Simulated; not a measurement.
## 1T-CaBr2 bilayer (AA) in a perpendicular field

Aim: how the 1T-CaBr2 bilayer (AA) screens a field along its normal, and what the field does to its bands. A positive field points along +c.

Program: an electronic-structure code. Level of theory: plane-wave DFT, PBE-D3(BJ), built-in PAW. Results are calculated unless marked as measured.

### Step 1. Starting point

The cell holds 6 atoms: 4 Br and 2 Ca. Its edges and angles: a = 4.270 Å, b = 4.270 Å, c = 49.448 Å, α = 90.0°, β = 90.0°, γ = 120.0°. Regions: layer 1: 1T-CaBr2, 3 atoms (2 Br and 1 Ca); layer 2: 1T-CaBr2, 3 atoms (2 Br and 1 Ca). Vacuum lies along c.

### Step 2. Relaxation

The starting cell is a guess, so the in-plane lattice and the atoms are relaxed first, with the slab cut off from its images along the normal.

The input, input.yaml:

```yaml
crystal:
  lattice:
    - [4.27, 0.0, 0.0]
    - [-2.135, 3.6979284742, 0.0]
    - [0.0, 0.0, 49.4478500852]
  atoms:
    - { symbol: Br, position: [0.6666666667, 0.3333333333, 0.4064888557] }
    - { symbol: Ca, position: [0.0, 0.0, 0.4370657669] }
    - { symbol: Br, position: [0.3333333333, 0.6666666667, 0.4676426782] }
    - { symbol: Br, position: [0.6666666667, 0.3333333333, 0.5323573218] }
    - { symbol: Ca, position: [0.0, 0.0, 0.5629342331] }
    - { symbol: Br, position: [0.3333333333, 0.6666666667, 0.5935111443] }
  periodic: [true, true, false]
kpoints:
  mp_grid: { grid: [12, 12, 1] }
hamiltonian:
  xc: pbe
  dispersion: d3bj
scf:
  occupations: { method: fermi_dirac, width: 0.05 }
  convergence: { dr2_threshold: 1.0e-09 }
relax:
  f_tol: 0.004
  max_steps: 90
  cell: {}
output:
  write_potential: true
  write_density: true
  volumetric_format: npy
```

Run with:

```bash
$ dft run input.yaml --threads 4 --pin off --max-ram 8192MiB --backend cpu --events-out ev --progress --plain --runs-dir out
```

Numbers of over 12 decimals in the logs are rounded to 6 here.

Log:

```text
Warning: relax.cell: scf.convergence.dr2_threshold = 1e-9 eV is looser than the 1.61952178881e-10 eV advised for a relaxation that steers and ends on the stress (1e-10 eV for each atom of the cell: 6, times the square of relax.cell.stress_2d_tol = 0.05 N/m over 19.2 Å (the atoms' height at the walk's start and 5 Å past either face), 2.598e-2 GPa, over a crystal's default 0.05). What an SCF threshold leaves in a stress goes as its square root, and in the free energy as the threshold itself, and one threshold admits the most on a small cell: [figures from the program's tests cut] Set scf.convergence.dr2_threshold to 1.61952178881e-10 eV or tighter. [rest of the remark cut]
Engine: dft, x86_64-unknown-linux-gnu
Pseudopotentials: kind: paw
Pseudopotential: Br, paw, valence charge 7, recommended cutoff 420 eV (normal), Br.paw
Pseudopotential: Ca, paw, valence charge 10, recommended cutoff 420 eV (normal), Ca.paw
Functional definition: PBE
  parameter kappa = 0.804
  parameter beta = 0.066725
  exchange = pbe_x(kappa = kappa, mu = beta*pi^2/3)
  correlation = pbe_c(beta = beta)
Crystal: 6 atoms, lattice volume = 780.789 Å³
Basis set: ecut = 420 eV, 15195 PW (Γ), exchange–correlation on 60×60×720 points (8 copies of the dense FFT grid, shifted against one another)
Bands: 30, of which v1, the nominal top of the filled ones, is band 24 counted from 1 (23 counted from 0)
Symmetry: 12 space group operations
Space group: P-3m1 (ITA 164), of the structure as read, at distance tolerance 9.2e-5 Å
k-points: 19 of 144
Non-local potential: Br, projectors of the file, l = 0: 2, l = 1: 2, l = 2: 2
Non-local potential: Ca, projectors of the file, l = 0: 3, l = 1: 2, l = 2: 2
PAW form: soft (Blöchl's): semilocal exchange-correlation on the pseudo side does not see the compensation charge
PAW one-centre angular grid: Br, 110 points (default); XC on 64 Gauss nodes
PAW one-centre angular grid: Ca, 110 points (default); XC on 64 Gauss nodes
Initial density: superposition of atomic densities (neutral atoms: chi_scale 0, normalization atom), corrected by the library's trained network
Initial wavefunctions: pseudopotential atomic-orbital guess
Functional: x = pbe(κ = 0.804, μ = 0.219515), c = pbe(β = 0.066725)
SCF iter   1: F=—  HF=-14780.022363 eV  |F-HF|=—  |Δ(HF+E_count)|=         —  Δρ=3.02e-4  dr2=1.85e-3  ethr=1.77e-3  ⟨swp⟩=24.5  Hψ=6127  notcnv=0
preconditioner: auto → Resta (q_TF=auto, 1.714 Å⁻¹)  ε∞=1.6  [insulator: Δε(μ)=4.782 eV  Ē_g=9.827 eV  σ=0.050 eV  W_gap=1.00  n_scr=44 (ndim 8)  ℏωp=7.5 eV  f_vac=0.738  D(μ)=0.00/eV (n_scr^D=0)  ε∞_Penn≈1.6  vacuum switching on, ρ_ref=7.0e-3 e/Å³]
SCF iter   2: F=—  HF=-14780.024259 eV  |F-HF|=—  |Δ(HF+E_count)|=   1.90e-3  Δρ=1.50e-4  dr2=2.57e-4  ethr=3.85e-6  ⟨swp⟩=3.6  Hψ=1674  notcnv=0  defer=23
SCF iter   3: F=—  HF=-14780.024371 eV  |F-HF|=—  |Δ(HF+E_count)|=   1.12e-4  Δρ=7.34e-5  dr2=4.64e-5  ethr=5.35e-7  ⟨swp⟩=2.6  Hψ=958  notcnv=0  defer=23
SCF iter   4: F=—  HF=-14780.024473 eV  |F-HF|=—  |Δ(HF+E_count)|=   1.03e-4  Δρ=2.20e-5  dr2=3.86e-6  ethr=9.67e-8  ⟨swp⟩=3.1  Hψ=1094  notcnv=0  defer=23
SCF iter   5: F=—  HF=-14780.024144 eV  |F-HF|=—  |Δ(HF+E_count)|=   3.29e-4  Δρ=6.72e-6  dr2=2.89e-7  ethr=8.05e-9  ⟨swp⟩=2.9  Hψ=1063  notcnv=0  defer=24
SCF iter   6: F=—  HF=-14780.024145 eV  |F-HF|=—  |Δ(HF+E_count)|=   8.05e-7  Δρ=1.25e-6  dr2=2.89e-8  ethr=6.02e-10  ⟨swp⟩=2.9  Hψ=1234  notcnv=0  defer=24
SCF iter   7: F=—  HF=-14780.024145 eV  |F-HF|=—  |Δ(HF+E_count)|=   3.57e-9  Δρ=3.88e-7  dr2=2.42e-9  ethr=6.03e-11  ⟨swp⟩=2.5  Hψ=923  notcnv=0  defer=24
SCF iter   8: F=-14780.024145 eV  HF=-14780.024145 eV  |F-HF|=1.90e-9  |Δ(HF+E_count)|=   7.03e-9  Δρ=1.03e-7  dr2=1.04e-10  ethr=2.08e-12  ⟨swp⟩=10.4  Hψ=4071  notcnv=0
SCF 1 converged in 8 iterations: F = -14780.024145 eV  dr2 = 1.04e-10
  greatest PAW one-centre occupation: 0.995 electrons in one spin orbital (limit 2), on the Ca atom at site 4 (counted from 0), in its partial waves of l = 0
relax step   1: F+E_penalty+E_count = -14780.02414519 eV  Δ(F+E_penalty+E_count) = +0.000e0 eV  max|allowed force component| = 1.588e-1 eV/Å  Δτ_max = 0.0000 Å  P = -0.078 N/m  Ω = 780.789 Å³  fix = [c, alpha, beta]  reactions: c +0.000 N/m  (8 SCF iters, accepted)
Crystal: 6 atoms, lattice volume = 767.520 Å³
Basis set: ecut = 420 eV, 14919 PW (Γ), exchange–correlation on 60×60×720 points (8 copies of the dense FFT grid, shifted against one another)
Initial density: handed on by an earlier stage of this run
Initial wavefunctions: those handed on with the density
iter 1 solved again at ethr=9.47e-5 eV; its pass at ethr=3.10e-3 eV (dr2=4.54e-2 eV) is discarded
SCF iter   1: F=—  HF=-14780.026548 eV  |F-HF|=—  |Δ(HF+E_count)|=         —  Δρ=1.79e-3  dr2=3.75e-2  ethr=9.47e-5  ⟨swp⟩=2.4  Hψ=4672  notcnv=0
preconditioner: auto → Resta (q_TF=auto, 1.719 Å⁻¹)  ε∞=1.6  [insulator: Δε(μ)=4.641 eV  Ē_g=9.828 eV  σ=0.050 eV  W_gap=1.00  n_scr=44 (ndim 8)  ℏωp=7.6 eV  f_vac=0.738  D(μ)=0.00/eV (n_scr^D=0)  ε∞_Penn≈1.6  vacuum switching on, ρ_ref=7.0e-3 e/Å³]
SCF iter   2: F=—  HF=-14780.022717 eV  |F-HF|=—  |Δ(HF+E_count)|=   3.83e-3  Δρ=8.70e-4  dr2=4.57e-3  ethr=7.81e-5  ⟨swp⟩=2.6  Hψ=929  notcnv=0
SCF iter   3: F=—  HF=-14780.023670 eV  |F-HF|=—  |Δ(HF+E_count)|=   9.53e-4  Δρ=3.89e-4  dr2=1.14e-3  ethr=9.52e-6  ⟨swp⟩=2.5  Hψ=968  notcnv=0
SCF iter   4: F=—  HF=-14780.024082 eV  |F-HF|=—  |Δ(HF+E_count)|=   4.12e-4  Δρ=5.96e-5  dr2=6.57e-5  ethr=2.38e-6  ⟨swp⟩=2.6  Hψ=987  notcnv=0
SCF iter   5: F=—  HF=-14780.024108 eV  |F-HF|=—  |Δ(HF+E_count)|=   2.59e-5  Δρ=2.85e-5  dr2=7.31e-6  ethr=1.37e-7  ⟨swp⟩=2.8  Hψ=1063  notcnv=0
SCF iter   6: F=—  HF=-14780.024106 eV  |F-HF|=—  |Δ(HF+E_count)|=   1.88e-6  Δρ=7.41e-6  dr2=4.09e-7  ethr=1.52e-8  ⟨swp⟩=2.7  Hψ=1038  notcnv=0
SCF iter   7: F=—  HF=-14780.023768 eV  |F-HF|=—  |Δ(HF+E_count)|=   3.38e-4  Δρ=1.64e-6  dr2=1.95e-8  ethr=8.51e-10  ⟨swp⟩=2.7  Hψ=1162  notcnv=0
SCF iter   8: F=—  HF=-14780.023768 eV  |F-HF|=—  |Δ(HF+E_count)|=   3.12e-8  Δρ=4.04e-7  dr2=1.49e-9  ethr=4.06e-11  ⟨swp⟩=2.5  Hψ=1102  notcnv=0
SCF iter   9: F=-14780.023768 eV  HF=-14780.023768 eV  |F-HF|=4.73e-11  |Δ(HF+E_count)|=   1.20e-9  Δρ=8.57e-8  dr2=8.34e-11  ethr=2.08e-12  ⟨swp⟩=10.2  Hψ=4165  notcnv=0
SCF 2 converged in 9 iterations: F = -14780.023768 eV  dr2 = 8.34e-11
[...]
SCF iter   3: F=—  HF=-14780.042653 eV  |F-HF|=—  |Δ(HF+E_count)|=   1.38e-3  Δρ=3.87e-4  dr2=1.52e-3  ethr=9.31e-6  ⟨swp⟩=2.6  Hψ=1007  notcnv=0
SCF iter   4: F=—  HF=-14780.042854 eV  |F-HF|=—  |Δ(HF+E_count)|=   2.02e-4  Δρ=5.51e-5  dr2=4.45e-5  ethr=3.17e-6  ⟨swp⟩=2.8  Hψ=996  notcnv=0
SCF iter   5: F=—  HF=-14780.042865 eV  |F-HF|=—  |Δ(HF+E_count)|=   1.06e-5  Δρ=2.42e-5  dr2=3.68e-6  ethr=9.26e-8  ⟨swp⟩=3.1  Hψ=1119  notcnv=0
SCF iter   6: F=—  HF=-14780.042534 eV  |F-HF|=—  |Δ(HF+E_count)|=   3.31e-4  Δρ=6.39e-6  dr2=2.90e-7  ethr=7.67e-9  ⟨swp⟩=2.8  Hψ=1015  notcnv=0
SCF iter   7: F=—  HF=-14780.042534 eV  |F-HF|=—  |Δ(HF+E_count)|=   3.45e-7  Δρ=1.17e-6  dr2=1.06e-8  ethr=6.03e-10  ⟨swp⟩=2.8  Hψ=1081  notcnv=0
SCF iter   8: F=-14780.042535 eV  HF=-14780.042535 eV  |F-HF|=3.57e-10  |Δ(HF+E_count)|=   1.91e-8  Δρ=2.30e-7  dr2=8.00e-10  ethr=2.08e-12  ⟨swp⟩=11.6  Hψ=4653  notcnv=0
SCF 3 converged in 8 iterations: F = -14780.042535 eV  dr2 = 8.00e-10
relax step   3: F+E_penalty+E_count = -14780.04253451 eV  Δ(F+E_penalty+E_count) = -1.839e-2 eV  max|allowed force component| = 1.628e-2 eV/Å  Δτ_max = 0.0720 Å  P = -0.455 N/m  Ω = 770.833 Å³  energy of the carried Pulay correction = +1.392e-4 eV  fix = [c, alpha, beta]  reactions: c -0.000 N/m  (8 SCF iters, accepted)
[...]
relax step   4: F+E_penalty+E_count = -14780.04398688 eV  Δ(F+E_penalty+E_count) = -1.452e-3 eV  max|allowed force component| = 2.288e-2 eV/Å  Δτ_max = 0.0113 Å  P = -0.344 N/m  Ω = 767.283 Å³  energy of the carried Pulay correction = +1.892e-4 eV  fix = [c, alpha, beta]  reactions: c -0.000 N/m  (6 SCF iters, accepted)
[...]
relax step   5: F+E_penalty+E_count = -14780.04541386 eV  Δ(F+E_penalty+E_count) = -1.427e-3 eV  max|allowed force component| = 1.212e-2 eV/Å  Δτ_max = 0.0094 Å  P = -0.062 N/m  Ω = 760.777 Å³  energy of the carried Pulay correction = +2.816e-4 eV  fix = [c, alpha, beta]  reactions: c -0.000 N/m  (7 SCF iters, accepted)
[...]
relax step   6: F+E_penalty+E_count = -14780.04551222 eV  Δ(F+E_penalty+E_count) = -9.836e-5 eV  max|allowed force component| = 2.920e-3 eV/Å  Δτ_max = 0.0061 Å  P = +0.009 N/m  Ω = 760.008 Å³  energy of the carried Pulay correction = +2.925e-4 eV  fix = [c, alpha, beta]  reactions: c +0.000 N/m  (6 SCF iters, accepted)
[...]
relax step   7: F+E_penalty+E_count = -14780.04552557 eV  Δ(F+E_penalty+E_count) = -1.335e-5 eV  max|allowed force component| = 5.784e-4 eV/Å  Δτ_max = 0.0046 Å  P = +0.001 N/m  Ω = 759.836 Å³  energy of the carried Pulay correction = +2.950e-4 eV  fix = [c, alpha, beta]  reactions: c +0.000 N/m  (7 SCF iters, accepted)
Initial wavefunctions: pseudopotential atomic-orbital guess (no wavefunctions were taken with the density)
iter 1 solved again at ethr=3.43e-7 eV; its pass at ethr=3.10e-3 eV (dr2=1.64e-4 eV) is discarded
SCF iter   1: F=—  HF=-14780.045530 eV  |F-HF|=—  |Δ(HF+E_count)|=         —  Δρ=1.00e-5  dr2=9.98e-8  ethr=3.43e-7  ⟨swp⟩=6.7  Hψ=8641  notcnv=0
eigensolver tolerance schedule: the retry pair's looser diagonalisation over-reported the residual by 1646.29 of it (diagonalisation noise at 0.22 of the residual, at the tolerance the schedule requests for it); recorded, not acted on — ethr = c·dr2/N_el stays at c = 1.0e-1
SCF iter   2: F=—  HF=-14780.045213 eV  |F-HF|=—  |Δ(HF+E_count)|=   3.17e-4  Δρ=4.96e-6  dr2=2.36e-8  ethr=2.08e-10  ⟨swp⟩=3.9  Hψ=1707  notcnv=0
SCF iter   3: F=—  HF=-14780.045213 eV  |F-HF|=—  |Δ(HF+E_count)|=   7.64e-8  Δρ=4.83e-7  dr2=2.02e-9  ethr=4.92e-11  ⟨swp⟩=2.0  Hψ=1025  notcnv=0
SCF iter   4: F=-14780.045213 eV  HF=-14780.045213 eV  |F-HF|=3.64e-11  |Δ(HF+E_count)|=  2.33e-10  Δρ=1.78e-7  dr2=9.37e-11  ethr=2.08e-12  ⟨swp⟩=16.4  Hψ=4816  notcnv=0
SCF 8 converged in 4 iterations: F = -14780.045213 eV  dr2 = 9.37e-11
relax step   8: F+E_penalty+E_count = -14780.04521308 eV  Δ(F+E_penalty+E_count) = +3.125e-4 eV  max|allowed force component| = 5.861e-4 eV/Å  Δτ_max = 0.0000 Å  P = +0.003 N/m  Ω = 759.836 Å³  fix = [c, alpha, beta]  reactions: c +0.000 N/m  stress off target by 2.56e-3 N/m on what of the cell is left free  SCF on the basis re-selected at this cell (its energy is not comparable with the rows above)  (4 SCF iters)
basis re-selected at this cell: Δ(F+E_penalty+E_count) = +3.125e-4 eV, ΔP = +0.001 N/m vs the last step (what re-selecting the basis moved, of the pressure what is left beyond the Pulay correction that the steps carried, after the strain that the cell walked since its last selection, with what the two solves' SCF thresholds leave and, on support functions, any second-order correction that the steps lacked; it is no m [...]
WARN: The output density's exchange-correlation potential varies sharply where the density is thin. Do not read a vacuum level from v_tot or v_xc, or from such a field of the output density. On a cell that repeats whose density bears no net charge and no dipole along the vacuum's axis use v_es (v_loc + v_h of the components); under efield.dipole_correction with no amplitude use v_es + v_field, which holds any externa [...]
SCF converged after 4 iterations
Free energy (F): -14780.045213 eV
Harris-Foulkes:  -14780.045213 eV  (|F-HF|=3.64e-11)
Internal energy: -14780.045213 eV  (E = F + TS)
E sigma→0 (E₀):  -14780.045213 eV
Fermi energy:    -5.044367 eV
--- Per-component energies (eV) ---
  E_band       = -877.388096
  E_kinetic    = 1091.409140
  E_local      = -117316.754634  (includes V_loc(G=0)·N_el)
  E_nonlocal   = 408.388213
  E_hartree    = 57937.295679
  E_xc         = -1334.929958
  E_vxc        = -759.669319  (∫ρ·V_xc dr)
  E_paw        = -10703.152237  (= ΣΔE_a)
  E_vpaw       = -175.352535  (= ΣTr[D̂ρ^β])
  E_aug_tail   = -0.000012  (compensation charges beyond the density's cutoff)
  E_ewald      = 55138.944188
  E_disp       = -1.245593  (pairwise vdW)
  E_smearing   = -0.000000  (= −TS)
  E_closure    = 0.000000  (closes the sum)
  Σ components = -14780.045213   (vs F -14780.045213, Δ=0.00e0)
--- Forces (eV/Å), atoms counted from 1 ---
  atom   1  Br     0.00000000     0.00000000     0.00010303
  atom   2  Ca    -0.00000000    -0.00000000    -0.00058605
  atom   3  Br     0.00000000    -0.00000000     0.00024316
  atom   4  Br     0.00000000     0.00000000    -0.00024316
  atom   5  Ca    -0.00000000     0.00000000     0.00058605
  atom   6  Br    -0.00000000    -0.00000000    -0.00010303
  max |Σ_I F_I| component: 4.63e-18 eV/Å
--- 2D stress c σ (N/m, compression-positive) ---
        0.002561       0.000000      -0.000000
       -0.000000       0.002561      -0.000000
       -0.000000      -0.000000       0.000000
  P = ½ c Tr σ = 0.0026 N/m
--- Band table (eV; the first three rows and the last of 19) ---
  k-point 0: bands = [... 20 lower, -7.6348, -7.5702, -7.5702, -7.4674, -2.3618, -2.0084, -1.8655, -1.8655, ... 2 higher]
  k-point 1: bands = [... 20 lower, -7.7053, -7.6762, -7.6045, -7.4346, -2.1654, -1.9690, -1.8896, -1.8130, ... 2 higher]
  k-point 2: bands = [... 20 lower, -7.7833, -7.7342, -7.6975, -7.4558, -2.1753, -2.0917, -1.5860, -1.5584, ... 2 higher]
  k-point 18: bands = [... 20 lower, -8.2368, -8.2368, -8.0089, -8.0089, -1.6278, -1.4617, -1.4001, -1.4001, ... 2 higher]
--- Relaxed structure (7 steps of the walk, 6 accepted, 1 SCFs on fresh bases) ---
  F+E_penalty+E_count = -14780.04521308 eV   max|allowed force component| = 5.861e-4 eV/Å   (the final SCF, on the basis selected at the relaxed cell)
  cell:  # Å, volume = 759.8356 Å³
    - [4.212315, 0, 0]
    - [-2.106157, 3.647972, 0]
    - [0, 0, 49.4478500852]
  atoms:
    - { symbol: Br, position: [0.666667, 0.333333, 0.404691] }
    - { symbol: Ca, position: [0, 0, 0.436632] }
    - { symbol: Br, position: [0.333333, 0.666667, 0.468430] }
    - { symbol: Br, position: [0.666667, 0.333333, 0.531570] }
    - { symbol: Ca, position: [0, 0, 0.563368] }
    - { symbol: Br, position: [0.333333, 0.666667, 0.595309] }
```

Elapsed: 2.6 min, on 4 threads of Intel Xeon at 2.50GHz (Skylake/Cascade Lake), shared host; peak memory 1.3 GiB; 9.4 min of CPU time.

The steps of the relaxation:

```csv
step,energy less that of the first step (eV),largest force component (eV/Å),volume (Å³)
1,0.0000,0.1588,780.79
2,0.0004,0.2311,767.52
3,-0.0184,0.0163,770.83
4,-0.0198,0.0229,767.28
5,-0.0213,0.0121,760.78
6,-0.0214,0.0029,760.01
7,-0.0214,0.0006,759.84
8*,-0.0211,0.0006,759.84
```

Relaxation steps marked * repeat the geometry before them on a plane-wave basis chosen anew for their cell, so energy and pressure can jump there. Relaxation step 2 was tried and not accepted.

Forces are held to the 12 operations that the run works with; a distortion that breaks them can't arise in this run.

```csv
cell as run,before,after,change
a (Å),4.270,4.212,-1.4 %
b (Å),4.270,4.212,-1.4 %
```

The atoms that moved most (Å, along periodic axes as changes of fractional coordinates times the final cell, across vacuum about the mean position):

```csv
atom,dx,dy,dz,length
Br6,0.000,0.000,0.089,0.089
Br1,0.000,0.000,-0.089,0.089
Br4,0.000,0.000,-0.039,0.039
Br3,0.000,0.000,0.039,0.039
Ca2,0.000,0.000,-0.021,0.021
Ca5,0.000,0.000,0.021,0.021
```

Final coordinates:

```xyz
6
Lattice="4.2123 0.0000 0.0000 -2.1062 3.6480 0.0000 0.0000 0.0000 49.4479" Properties=species:S:1:pos:R:3
Br    2.1062    1.2160   20.0111
Ca    0.0000    0.0000   21.5905
Br    0.0000    2.4320   23.1628
Br    2.1062    1.2160   26.2850
Ca    0.0000    0.0000   27.8573
Br    0.0000    2.4320   29.4367
```

This step gave:

```
gap on the k-mesh : 4.733 eV
```

The lattice constant a goes from 4.270 to 4.212 Å.

[end of part 1 of 2]

[Logs are printed without paths, hosts, clocks, repeated set-up lines and the standing remarks that a program may print on its own settings, such as how far it seeks lower states.]

[Hosts, paths, dates, database ids (printed as entryN), source tags and the programs' standing remarks are cut or masked in the printed files.]

[Maps of the electrostatic potential energy from the program leave out the sawtooth potential of an applied field or a dipole correction, so their vacuum need not be flat; planar profiles and work functions include it.]
